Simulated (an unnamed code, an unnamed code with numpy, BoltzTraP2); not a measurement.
## KLiCl2 (invented, CuAu-ordered zincblende type): Seebeck coefficient, 300 K against p-type doping, fitted and tested on a withheld row

System: KLiCl2 (invented, CuAu-ordered zincblende type), 1 Li, 1 K and 2 Cl in the cell, space group P-4m2. Cell as run: a = 4.296, b = 4.296, c = 6.331 Å, angles 90.0, 90.0, 90.0°, 4 atoms. From the study “Carriers in KLiCl2 (invented, CuAu-ordered zincblende type)”.

Method: DFT PBEsol, scalar-relativistic, plane waves, PAW (unnamed code). Settings shared by all rows: cutoff 420 eV. Semilocal functionals usually give gaps that are too small, and light masses that are too light along with them. The structure was built on a prototype and is not known to exist; its stability against other structures was not tested.

Boltzmann transport in rigid bands with a constant relaxation time, without phonon drag. Mean of the diagonal.

Computed values, one withheld:

```tsv
p-type doping (cm⁻³)	Seebeck coefficient, 300 K (μV/K)
1.000e17	1050.4
1.000e18	852.0
3.000e18	757.3
1.000e19	653.5
3.000e19	?
1.000e20	455.2
3.000e20	360.8
1.000e21	257.9
```

Q: What Seebeck coefficient, 300 K should the row at p-type doping = 3.000e19 cm⁻³ hold? Fit a suitable law to the other rows.

**Law.** For a non-degenerate semiconductor the Seebeck coefficient moves by (k/e) ln 10 = 198 μV/K for each decade of carriers, a straight line in log10 n. Only rows with |S| over 200 μV/K (a picked bound, near the onset of degeneracy) and past any maximum of |S| are used. In symbols, S = c0 + c1 log10 n, with Seebeck coefficient, 300 K in μV/K.

**Fit.** Least squares on 7 rows: the means are 19.1363 for log10 n and 626.729 for the value; the sums about the means are Sxx = 12.325 and Sxy = -2442.87. So c1 = Sxy/Sxx = -198.203 and c0 = 626.729 − c1 × 19.1363 = 4419.61.

```tsv
p-type doping (cm⁻³)	log10 n	computed	fit	computed − fit
1.000e17	17	1050.4	1050.16	0.24
1.000e18	18	852.0	851.96	0.04
3.000e18	18.477	757.3	757.41	-0.11
1.000e19	19	653.5	653.75	-0.25
1.000e20	20	455.2	455.55	-0.35
3.000e20	20.477	360.8	361.01	-0.21
1.000e21	21	257.9	257.35	0.55
```

The slope is -198 μV/K a decade, 100 % of the non-degenerate 198.

**Prediction.** At p-type doping = 3.000e19 cm⁻³, log10 n = 19.477, so the law predicts 559.21 μV/K. The computed value is 558.9 μV/K, 0.31 below the prediction (0.1 % of it). The row lies between fitted rows, so this is an interpolation. The miss is about equal to the rms residual of the fit, 0.29.

Measured cost of this study's runs, whether or not they are used above (unnamed code, PBEsol, KLiCl2, 4 atoms, cutoff 420 eV), all on 2 threads of Arm Neoverse V2, shared host:

| run | k-mesh | dense mesh | runs | wall time |
| --- | --- | --- | --- | --- |
| SCF | 4×4×4 | – | 1 | 1.4 s |
| cell relaxation | 4×4×4 | – | 1 | 9.6 s |
| cell relaxation | 6×6×4 | – | 2 | 8.3 to 20 s each |
| SCF, dense-mesh levels and bands, from a saved state | 6×6×4 | 14×14×10 | 1 | 22 s |
| SCF and states at listed k-points, from a saved state | 6×6×4 | – | 3 | 4.2 to 15 s each |

[Launcher and loader lines and one remark on files are left out of these logs.]

[Logs are printed without paths, hosts, clocks, repeated set-up lines and the standing remarks that a program may print on its own settings, such as how far it seeks lower states.]

[Hosts, paths, dates, database ids (printed as entryN), source tags and the programs' standing remarks are cut or masked in the printed files.]
